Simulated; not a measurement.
# Simulated STM of Ag(310), part 3 of 3

Aim: Tersoff-Hamann images and vacuum spectra of Ag(310).

Plane-wave DFT, PBE-D3(BJ), built-in PAW (the session's first sound run).

So far, work function, upper face (eV): step 2 (relaxing the slab) 4.20; step 3 (images and spectra) 4.20.

### 4. Another functional: hamiltonian.xc = "lda"

This step: plane-wave DFT, LDA, built-in PAW; Tersoff-Hamann images, but for the change named below.

The geometry is kept and the functional is LDA; other changes against the main runs: but for the change named below files and no dispersion term, which doesn't act on the electrons.

input.yaml

```yaml
crystal:
  lattice:
    - [4.09, 0.0, 0.0]
    - [0.0, 6.46685782, 0.0]
    - [0.0, 0.0, 25.4069151596]
  atoms:
    - { symbol: Ag, position: [0.5, 0.9, 0.3345545867] }
    - { symbol: Ag, position: [0.0, 0.2, 0.3600077272] }
    - { symbol: Ag, position: [0.5, 0.5, 0.3854608677] }
    - { symbol: Ag, position: [0.0, 0.8, 0.4109140082] }
    - { symbol: Ag, position: [0.5, 0.1009895175, 0.4357177281] }
    - { symbol: Ag, position: [0.0, 0.4010891289, 0.4615919619] }
    - { symbol: Ag, position: [0.5, 0.7023968896, 0.4878749304] }
    - { symbol: Ag, position: [0.0, -0.0015118522, 0.5130824254] }
    - { symbol: Ag, position: [0.5, 0.2960738873, 0.5376329676] }
    - { symbol: Ag, position: [0.0, 0.5958437164, 0.5628844825] }
    - { symbol: Ag, position: [0.5, 0.9054682188, 0.591226238] }
    - { symbol: Ag, position: [0.0, 0.1993074931, 0.6162003593] }
    - { symbol: Ag, position: [0.5, 0.494431594, 0.6385127981] }
    - { symbol: Ag, position: [0.0, 0.7911964958, 0.6616540417] }
kpoints:
  mp_grid: { grid: [14, 10, 1] }
hamiltonian:
  xc: lda
scf:
  occupations: { method: fermi_dirac, width: 0.05 }
  convergence: { dr2_threshold: 1.0e-09 }
  n_extra_bands: 28
efield:
  axis: 3
  dipole_correction: true
  ramp_position: 0.97
  ramp_width: 0.06
output:
  band_densities: [{ e_range: [-0.4, 0] }, { e_range: [0, 0.4] }]
  write_potential: true
  write_density: true
  volumetric_format: npy
```

Started as:

```sh
> dft run input.yaml --threads 4 --pin off --max-ram 12288MiB --backend cpu --events-out ev --progress --plain --runs-dir out
```

Numbers of over 12 decimals in the logs are rounded to 6 here.

What it wrote:

```text
[...]
Crystal: 14 atoms, lattice volume = 671.999 Å³
Basis set: ecut = 420 eV, 13113 PW (Γ)
Bands: 161, of which v1, the nominal top of the filled ones, is band 133 counted from 1 (132 counted from 0)
Symmetry: 2 space group operations
[...]
k-points: 48 of 140 (time reversal used)
[...]
SCF iter   1: F=—  HF=-104409.089887 eV  |F-HF|=—  |Δ(HF+E_count)|=         —  Δρ=7.94e-3  dr2=4.02e-1  ethr=1.77e-3  p=-0.008 e·Å  D=-2.04e-3 V/Å  ΔV_dip=0.05 eV  dr2_dipole=1.30e-4  V_vac-E_F(+/−)=4.50/4.44 eV  ⟨swp⟩=6.5  Hψ=30972  notcnv=0  defer=569
[...]
SCF iter  10: F=-104408.989026 eV  HF=-104408.989026 eV  |F-HF|=1.27e-9  |Δ(HF+E_count)|=  7.28e-11  Δρ=1.90e-7  dr2=2.72e-10  ethr=1.00e-12  p=-0.006 e·Å  D=-1.75e-3 V/Å  ΔV_dip=0.04 eV  dr2_dipole=1.16e-15  V_vac-E_F(+/−)=4.61/4.57 eV  ⟨swp⟩=16.7  Hψ=33914  notcnv=0
SCF 1 converged in 10 iterations: F = -104408.989026 eV  dr2 = 2.72e-10
[...]
SCF converged after 10 iterations
Free energy (F): -104408.989026 eV
[...]
Internal energy: -104408.956538 eV  (E = F + TS)
E sigma→0 (E₀):  -104408.972782 eV
Entropy (-TS):   -0.032488 eV (-2.321 meV/atom)
Fermi energy:    3.061090 eV
Dipole field:    D = -0.001747 V/Å  (p = -0.006489 e·Å, saw-weighted, corrected)
Work function:   Φ+ = 4.6125 eV   Φ− = 4.5681 eV
[...]
--- Band table (eV; the first three rows and the last of 48) ---
  k-point 0: bands = [... 129 lower, 1.3526, 1.3562, 1.9952, 2.5796, 2.6383, 3.8864, 4.3204, 4.5473, ... 24 higher]
  k-point 1: bands = [... 129 lower, 0.7507, 1.7669, 2.0824, 2.2438, 3.3380, 3.5080, 4.2030, 5.1170, ... 24 higher]
  k-point 2: bands = [... 129 lower, 0.5328, 1.2543, 2.1957, 2.8929, 3.0212, 4.0944, 4.3318, 4.9114, ... 24 higher]
  k-point 47: bands = [... 129 lower, 1.2154, 1.8499, 1.8688, 2.0631, 2.0776, 3.1795, 3.1927, 3.9251, ... 24 higher]
--- Band densities, each state counted as filled ---
  window                                       electrons  max residual (eV)  cut levels
  e_range: [-0.4, 0]                            1.814286             3.1e-6           0
  e_range: [0, 0.4]                             1.614286             2.2e-5           0
```

Wall time 8.2 min (4 threads of Arm Neoverse N1, shared host); peak memory 5.8 GiB; 32 min of CPU time.

This step gave:

```yaml
energy_at_zero_smearing: -104408.9728 eV
work_function_upper_face: 4.612 eV
work_function_lower_face: 4.568 eV
dipole_along_the_normal: -0.006489 e·Å
decay_constant_at_minus_0p4_v: 1.173 Å⁻¹
decay_constant_at_plus_0p4_v: 1.171 Å⁻¹
step_between_the_vacuum_levels: 0.04439 eV
```

Tip height over the top atom over a1 and a2. Constant current at the density 2.062e-04 e/Å^3, sample bias -0.4 V.

Ten even steps from '0' (2.09 Å) to '9' (2.86 Å):
```
777776665554443334445556667777
888887776665554445556667778888
999988887766655555666778888999
999999888777666666677788899999
999999988777666666677788999999
999999888777666666677788899999
999988887776666666667778888999
888888777766665556666777788888
777777666665555555556666677777
666666555555554445555555566666
444444444444444444444444444444
333333333333333333333333333333
222222222222333333322222222222
111111111222222222222211111111
000000011111111111111111000000
000000000000111111100000000000
000000000000000000000000000000
000000000000000000000000000000
111111100000000000000000111111
222222111110000000001111122222
444333322211111111111222333344
555554443332222222223334445555
666666555444333333344455566666
```
Columns: a1 from 0 to 0.967; rows upwards: a2 from 0 to 0.978.

Tip height over the top atom over a1 and a2. Constant current at the density 1.597e-04 e/Å^3, sample bias +0.4 V.

Ten even steps from '0' (1.98 Å) to '9' (2.87 Å):
```
888777766655555455555666777788
888888877766665556666777888888
999998888777666666677788889999
999999988877776667777888999999
999999988877777777777888999999
999999988877776667777888999999
999998888777766666777788889999
888888777766666666666777788888
777777766666555555566666777777
666666655555544444555555666666
555555544444444444444444555555
444444333333333333333333344444
333332222222222222222222223333
222222221111111111111112222222
111111111111111111111111111111
111111100000000000000000111111
111111100000000000000000111111
221111110000000000000001111112
222222211110000000001111222222
333333322211111111111222333333
555544443332222222223334444555
666665554444333333344445556666
777777666555444444455566677777
```
Columns: a1 from 0 to 0.967; rows upwards: a2 from 0 to 0.978.

The work function comes to 4.61 eV, +0.41 eV from the first level.

### 5. Another functional: hamiltonian.xc = "r2scan"

This step: plane-wave DFT, r2SCAN, built-in PAW; Tersoff-Hamann images, but for the change named below.

The geometry is kept and the functional is r2SCAN; other changes against the main runs: but for the change named below files, cutoff 420 → 500 and no dispersion term, which doesn't act on the electrons.

input.yaml, as its differences from that of step 4:

```diff
@@ -23,3 +23,3 @@
 hamiltonian:
-  xc: lda
+  xc: r2scan
 scf:
```

What it wrote:

```text
[...]
Crystal: 14 atoms, lattice volume = 671.999 Å³
Basis set: ecut = 500 eV, 17049 PW (Γ), exchange–correlation on 120×192×768 points (64 copies of the dense FFT grid, shifted against one another)
Bands: 161, of which v1, the nominal top of the filled ones, is band 133 counted from 1 (132 counted from 0)
Symmetry: 2 space group operations
[...]
k-points: 48 of 140 (time reversal used)
[...]
SCF iter   1: F=—  HF=-106451.602342 eV  |F-HF|=—  |Δ(HF+E_count)|=         —  Δρ=6.64e-3  dr2=2.84e-1  dr2_τ=9.73e-3  ethr=1.77e-3  p=-0.008 e·Å  D=-2.04e-3 V/Å  ΔV_dip=0.05 eV  dr2_dipole=1.12e-5  V_vac-E_F(+/−)=4.16/4.11 eV  ⟨swp⟩=6.4  Hψ=30702  notcnv=0  defer=510
[...]
SCF iter  12: F=-106451.567763 eV  HF=-106451.567763 eV  |F-HF|=1.02e-9  |Δ(HF+E_count)|=  6.98e-10  Δρ=2.08e-7  dr2=9.41e-10  dr2_τ=1.43e-11  ethr=1.00e-12  p=-0.007 e·Å  D=-1.78e-3 V/Å  ΔV_dip=0.05 eV  dr2_dipole=4.01e-11  V_vac-E_F(+/−)=4.14/4.10 eV  ⟨swp⟩=4.9  Hψ=22141  notcnv=0
SCF 1 converged in 12 iterations: F = -106451.567763 eV  dr2 = 9.41e-10
[...]
SCF converged after 12 iterations
an eigenvalue changed by more than its tolerance at an iteration that met the thresholds in force, so the SCF went on 2 times, its first undamped step at iteration 11: the last check found none over its tolerance
Free energy (F): -106451.567763 eV
[...]
Internal energy: -106451.537297 eV  (E = F + TS)
E sigma→0 (E₀):  -106451.552530 eV
Entropy (-TS):   -0.030466 eV (-2.176 meV/atom)
Fermi energy:    3.521573 eV
Dipole field:    D = -0.001773 V/Å  (p = -0.006586 e·Å, saw-weighted, corrected)
Work function:   Φ+ = 4.1448 eV   Φ− = 4.0997 eV
[...]
--- Band table (eV; the first three rows and the last of 48) ---
  k-point 0: bands = [... 129 lower, 1.7141, 1.7187, 2.3928, 3.0083, 3.0615, 4.3723, 4.8229, 5.0341, ... 24 higher]
  k-point 1: bands = [... 129 lower, 1.0272, 2.1324, 2.4988, 2.6604, 3.8161, 3.9768, 4.6759, 5.6567, ... 24 higher]
  k-point 2: bands = [... 129 lower, 0.7516, 1.5580, 2.5995, 3.3374, 3.5050, 4.5952, 4.8381, 5.4229, ... 24 higher]
  k-point 47: bands = [... 129 lower, 1.4924, 2.2364, 2.2554, 2.4603, 2.4737, 3.6646, 3.6784, 4.4125, ... 24 higher]
--- Band densities, each state counted as filled ---
  window                                       electrons  max residual (eV)  cut levels
  e_range: [-0.4, 0]                            1.685714             1.1e-6           0
  e_range: [0, 0.4]                             1.614286             3.8e-6           0
```

The job ended after 17 min (4 threads; peak memory 8.1 GiB; 69 min of CPU time).

This step gave:

```yaml
energy_at_zero_smearing: -106451.5525 eV
work_function_upper_face: 4.145 eV
work_function_lower_face: 4.100 eV
dipole_along_the_normal: -0.006586 e·Å
decay_constant_at_minus_0p4_v: 1.132 Å⁻¹
decay_constant_at_plus_0p4_v: 1.127 Å⁻¹
step_between_the_vacuum_levels: 0.04506 eV
```

Tip height over the top atom over a1 and a2. Constant current at the density 2.091e-04 e/Å^3, sample bias -0.4 V.

Values in Å, 12 rows by 16 columns, each cell a mean:
```
2.75 2.73 2.71 2.67 2.63 2.58 2.54 2.51 2.50 2.52 2.56 2.60 2.65 2.69 2.72 2.74
2.83 2.82 2.79 2.76 2.71 2.66 2.62 2.59 2.59 2.60 2.64 2.69 2.73 2.78 2.81 2.82
2.83 2.82 2.80 2.76 2.72 2.68 2.64 2.61 2.60 2.62 2.65 2.70 2.74 2.78 2.81 2.83
2.76 2.75 2.73 2.70 2.66 2.62 2.59 2.57 2.56 2.57 2.60 2.64 2.68 2.71 2.74 2.75
2.61 2.60 2.59 2.56 2.54 2.52 2.50 2.48 2.48 2.49 2.50 2.53 2.55 2.57 2.59 2.60
2.41 2.41 2.40 2.40 2.40 2.39 2.39 2.39 2.39 2.39 2.39 2.39 2.40 2.40 2.41 2.41
2.23 2.23 2.24 2.25 2.27 2.28 2.29 2.30 2.30 2.29 2.29 2.27 2.26 2.25 2.24 2.23
2.13 2.14 2.15 2.16 2.18 2.19 2.20 2.21 2.21 2.21 2.20 2.19 2.17 2.16 2.14 2.14
2.14 2.14 2.14 2.14 2.14 2.15 2.15 2.15 2.15 2.15 2.15 2.15 2.14 2.14 2.14 2.14
2.24 2.23 2.22 2.21 2.19 2.17 2.16 2.15 2.14 2.15 2.16 2.18 2.20 2.21 2.23 2.24
2.41 2.40 2.38 2.35 2.32 2.28 2.25 2.23 2.23 2.24 2.26 2.30 2.33 2.36 2.39 2.40
2.59 2.58 2.56 2.53 2.48 2.44 2.40 2.37 2.37 2.38 2.42 2.46 2.50 2.54 2.57 2.59
```
Columns: a1 from 0 to 0.967; rows upwards: a2 from 0 to 0.958.

Tip height over the top atom over a1 and a2. Constant current at the density 1.811e-04 e/Å^3, sample bias +0.4 V.

Ten even steps from '0' (2.01 Å) to '9' (2.86 Å):
```
888887777666555555566677778888
999888887776666666667778888899
999999888777766666777788899999
999999988877777777777888999999
999999988887777777778888999999
999999988877777777777888999999
999998888777766666777788889999
888888877776666666667777888888
777777776666555555566667777777
666666665555555455555556666666
555555554444444444444445555555
444444443333333333333334444444
333333333222222222222233333333
222222222221111111112222222222
111111111111111111111111111111
111111110000000000000001111111
111111100000000000000000111111
111111110000000000000001111111
222211111000000000000011111222
333222221111100000111112222233
444433332222111111122223333444
555554444333222222233344445555
666665555444433333444455556666
777777666555544444555566677777
```
Columns: a1 from 0 to 0.967; rows upwards: a2 from 0 to 0.958.

The work function comes to 4.14 eV, -0.06 eV from the first level.

### 6. Varying the input

This step: plane-wave DFT, PBE-D3(BJ), built-in PAW; Tersoff-Hamann images.

A run with a changed input: it repeats the earlier run that gave the images with kpoints.mp_grid.grid from [14, 10, 1] to [4, 3, 1]; its output block differs too.

input.yaml, as its differences from that of step 5:

```diff
@@ -21,5 +21,6 @@
 kpoints:
-  mp_grid: { grid: [14, 10, 1] }
+  mp_grid: { grid: [4, 3, 1] }
 hamiltonian:
-  xc: r2scan
+  xc: pbe
+  dispersion: d3bj
 scf:
```

What it wrote:

```text
[...]
Crystal: 14 atoms, lattice volume = 671.999 Å³
Basis set: ecut = 420 eV, 13113 PW (Γ)
Bands: 161, of which v1, the nominal top of the filled ones, is band 133 counted from 1 (132 counted from 0)
Symmetry: 2 space group operations
[...]
k-points: 6 of 12 (time reversal used)
[...]
SCF iter   1: F=—  HF=-106270.704512 eV  |F-HF|=—  |Δ(HF+E_count)|=         —  Δρ=1.14e-3  dr2=5.44e-2  ethr=1.77e-3  p=-0.008 e·Å  D=-2.04e-3 V/Å  ΔV_dip=0.05 eV  dr2_dipole=1.98e-4  V_vac-E_F(+/−)=4.07/4.02 eV  ⟨swp⟩=6.3  Hψ=3747  notcnv=0  defer=71
[...]
SCF iter  11: F=-106270.713745 eV  HF=-106270.713745 eV  |F-HF|=2.04e-10  |Δ(HF+E_count)|=  7.42e-10  Δρ=1.16e-7  dr2=1.24e-10  ethr=1.00e-12  p=-0.006 e·Å  D=-1.61e-3 V/Å  ΔV_dip=0.04 eV  dr2_dipole=4.20e-12  V_vac-E_F(+/−)=4.17/4.13 eV  ⟨swp⟩=3.0  Hψ=2118  notcnv=0
SCF 1 converged in 11 iterations: F = -106270.713745 eV  dr2 = 1.24e-10
[...]
SCF converged after 11 iterations
Free energy (F): -106270.713745 eV
[...]
Internal energy: -106270.669821 eV  (E = F + TS)
E sigma→0 (E₀):  -106270.691783 eV
Entropy (-TS):   -0.043924 eV (-3.137 meV/atom)
Fermi energy:    3.514534 eV
Dipole field:    D = -0.001611 V/Å  (p = -0.005982 e·Å, saw-weighted, corrected)
Work function:   Φ+ = 4.1740 eV   Φ− = 4.1331 eV
[...]
--- Band table (eV; the first three rows and the last of 6) ---
  k-point 0: bands = [... 129 lower, 1.7692, 1.7714, 2.4232, 3.0045, 3.0596, 4.3091, 4.7559, 4.9675, ... 24 higher]
  k-point 1: bands = [... 129 lower, 0.8951, 1.2270, 2.3521, 3.0827, 4.4317, 4.6315, 4.9544, 5.7748, ... 24 higher]
  k-point 2: bands = [... 129 lower, 2.4884, 2.4969, 3.0364, 3.2006, 3.6003, 3.6055, 4.5417, 5.0135, ... 24 higher]
  k-point 5: bands = [... 129 lower, 1.8585, 2.2531, 2.2572, 3.0154, 3.0326, 3.5545, 3.5706, 4.6577, ... 24 higher]
--- Band densities, each state counted as filled ---
  window                                       electrons  max residual (eV)  cut levels
  e_range: [-0.4, 0]                            0.666667             2.1e-6           0
  e_range: [0, 0.4]                             3.000000             4.5e-5           0
```

Wall time 55 s (4 threads); peak memory 2.3 GiB.

```csv
quantity,this run,earlier run,difference
"work function, upper face (eV)",4.174,4.202,-0.028
"work function, lower face (eV)",4.133,4.160,-0.027
dipole along the normal (e·Å),-0.005982,-0.006143,1.6e-4
decay constant at -0.4 V (Å⁻¹),1.131,1.113,0.019
"corrugation at -0.4 V, setpoint from 2.5 Å (Å)",1.015,0.7941,0.22
decay constant at +0.4 V (Å⁻¹),1.100,1.110,-0.0098
"corrugation at +0.4 V, setpoint from 2.5 Å (Å)",0.7712,0.9296,-0.16
```

What moves beyond 0.01 in its unit (for the dipole 0.5 % and 5e-5 e·Å, for corrugations under 0.1 Å a tenth of their size): corrugation at -0.4 V, setpoint from 2.5 Å (+0.221 Å), corrugation at +0.4 V, setpoint from 2.5 Å (-0.158 Å), dipole along the normal (+0.000161 e·Å), work function, upper face (-0.0284 eV) and work function, lower face (-0.0273 eV), among others.

The change shows in the results, which are not taken further.

### 7. Varying the input

An input spoilt on purpose, to show how the run answers: it repeats the earlier run that gave the images with efield.ramp_width from 0.06 to 0.9, and scf.max_iter set to 60; its output block differs too.

input.yaml, as its differences from that of step 6:

```diff
@@ -21,3 +21,3 @@
 kpoints:
-  mp_grid: { grid: [4, 3, 1] }
+  mp_grid: { grid: [14, 10, 1] }
 hamiltonian:
@@ -29,2 +29,3 @@
   n_extra_bands: 28
+  max_iter: 60
 efield:
@@ -33,3 +34,3 @@
   ramp_position: 0.97
-  ramp_width: 0.06
+  ramp_width: 0.9
 output:
```

What it wrote:

```text
scf.n_extra_bands = 28 over 133 filled bands (N_el = 266.0): the run solves 161 bands
Engine: dft, aarch64-unknown-linux-gnu
Pseudopotentials: kind: paw
Pseudopotential: Ag, paw, valence charge 19, recommended cutoff 420 eV (normal), Ag.paw
Functional definition: PBE
  parameter kappa = 0.804
  parameter beta = 0.066725
  exchange = pbe_x(kappa = kappa, mu = beta*pi^2/3)
  correlation = pbe_c(beta = beta)
Crystal: 14 atoms, lattice volume = 671.999 Å³
Basis set: ecut = 420 eV, 13113 PW (Γ)
Bands: 161, of which v1, the nominal top of the filled ones, is band 133 counted from 1 (132 counted from 0)
Symmetry: 2 space group operations
Space group: Pm (ITA 6), of the structure as read, at distance tolerance 8.8e-5 Å
k-points: 48 of 140 (time reversal used)
Non-local potential: Ag, projectors of the file, l = 0: 3, l = 1: 2, l = 2: 2, l = 3: 1
PAW form: soft (Blöchl's): semilocal exchange-correlation on the pseudo side does not see the compensation charge
PAW one-centre angular grid: Ag, 590 points (default); XC on 64 Gauss nodes
Initial density: superposition of atomic densities (neutral atoms: chi_scale 0, normalization atom), corrected by the library's trained network
Initial wavefunctions: pseudopotential atomic-orbital guess
Functional: x = pbe(κ = 0.804, μ = 0.219515), c = pbe(β = 0.066725)
Error: efield: ion 0 (Ag) at fractional coordinate 0.3346 along the field axis lies inside the sawtooth ramp with 2 of the planes that the density is read on at each end, [0.9589, 0.8811] — the ramp must sit in vacuum (an ion there feels the fictitious reversed slope); set or move the ramp (efield.ramp_position / ramp_width) or move the geometry
```

The job ended after 0.84 s (4 threads; peak memory 2.2 GiB).

The program refused the input before any cycle.

The program's message: “Error: efield: ion 0 (Ag) at fractional coordinate 0.3346 along the field axis lies inside the sawtooth ramp with 2 of the planes that the density is read on at each end, [0.9589, 0.8811] — the ramp m …”

The fault put into the input: a ramp so wide that it reaches the atoms.

### 8. Results

```yaml
work_function: 4.20 eV
filled_states_sample_bias_minus_0p05_v_setpoint_the_mean_density_at_2p5_a: corrugation 0.91 Å, highest over Ag
filled_states_sample_bias_minus_0p05_v_setpoint_the_mean_density_at_4_a: corrugation 0.52 Å, highest over Ag
filled_states_sample_bias_minus_0p4_v_setpoint_the_mean_density_at_2p5_a: corrugation 0.79 Å, highest over Ag
filled_states_sample_bias_minus_0p4_v_setpoint_the_mean_density_at_4_a: corrugation 0.52 Å, highest over Ag
filled_states_sample_bias_minus_1p2_v_setpoint_the_mean_density_at_2p5_a: corrugation 0.88 Å, highest over Ag
filled_states_sample_bias_minus_1p2_v_setpoint_the_mean_density_at_4_a: corrugation 0.52 Å, highest over Ag
empty_states_sample_bias_plus_0p05_v_setpoint_the_mean_density_at_2p5_a: corrugation 1.1 Å, highest over Ag
empty_states_sample_bias_plus_0p05_v_setpoint_the_mean_density_at_4_a: corrugation 0.72 Å, highest over Ag
empty_states_sample_bias_plus_0p4_v_setpoint_the_mean_density_at_2p5_a: corrugation 0.93 Å, highest over Ag
empty_states_sample_bias_plus_0p4_v_setpoint_the_mean_density_at_4_a: corrugation 0.65 Å, highest over Ag
empty_states_sample_bias_plus_1p2_v_setpoint_the_mean_density_at_2p5_a: corrugation 1.00 Å, highest over Ag
empty_states_sample_bias_plus_1p2_v_setpoint_the_mean_density_at_4_a: corrugation 0.61 Å, highest over Ag
```

In words: The bright spots lie over Ag in the filled states and over Ag in the empty states, with corrugations from 0.52 to 1.1 Å. Between 3 and 5 Å the density falls as exp(−2κz) with κ from 0.98 to 1.13 Å⁻¹, so the current drops by a factor of 7.1 to 9.6 per ångström. On this stepped face the corrugation is mostly the profile of the step. Windows of 0.1 eV or less hold few states of the mesh, so their images are sensitive to sampling. The Tersoff-Hamann model takes an s-wave tip and leaves out forces between tip and sample. Images nearer than 3 Å are at the edge of what it can describe. The in-plane cell was held at the value typed in, not relaxed. Spin-orbit coupling is left out, which matters for the bands of elements this heavy.

[Logs are printed without paths, hosts, clocks, repeated set-up lines and the standing remarks that a program may print on its own settings, such as how far it seeks lower states.]

[Hosts, paths, dates, database ids (printed as entryN), source tags and the programs' standing remarks are cut or masked in the printed files.]
